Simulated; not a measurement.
Computed results, one entry a study.

TiSi (model cell, started as NiAs type): phonons and vibrational spectra. It takes space group P6_3/mmc (No. 194, hexagonal). Conventional cell: a = 3.419 Å, b = 3.419 Å, c = 6.497 Å, α = 90.00°, β = 90.00°, γ = 120.00°. Ti has 6 Si at 2.56 Å nearest. Si has 6 Ti at 2.56 Å nearest. Farther neighbours are not listed. The calculation used DFT PBEsol, scalar-relativistic, plane waves, PAW, with cutoff 420 eV, 12×12×6 k-mesh, 3×3×1 q-mesh, Methfessel-Paxton occupations, smearing width 0.15 eV in one of its runs. The space group after relaxation (within 0.01 Å) is P6_3/mmc, the volume per atom is 16.4 Å³ and the electronic character is no gap on this mesh. The highest optical mode at the zone centre (no LO-TO term) is 435 cm⁻¹. The lowest optical zone-centre mode is 224 cm⁻¹, the lowest mode on the q mesh (acoustic modes at Γ apart) is 58.7 cm⁻¹ and the imaginary modes on the 3×3×1 q mesh are none. It took 4 runs, 2.9 min in all on 4 threads of Arm Neoverse V1, shared host (the runs of this entry). The structure is a minimum as far as tested: no mode is imaginary at the 3 irreducible wavevectors of the 3×3×1 mesh, and the softest away from the acoustic zeros lies at 59 cm⁻¹. The optical modes at Γ span 224 to 435 cm⁻¹. The structure was built from a prototype and need not be the compound's stable phase. The q mesh is too sparse to interpolate, so only the solved wavevectors are given. With no gap, or one that is small against the smearing, the frequencies hang on the k mesh and the smearing, most of all near Kohn anomalies. The starting cell was built on a prototype and not taken from a measurement, so the phase need not exist. These are harmonic frequencies at zero temperature: anharmonic shifts, linewidths and thermal expansion are left out.

[Hosts, paths, dates, database ids (printed as entryN), source tags and the programs' standing remarks are cut or masked in the printed files.]
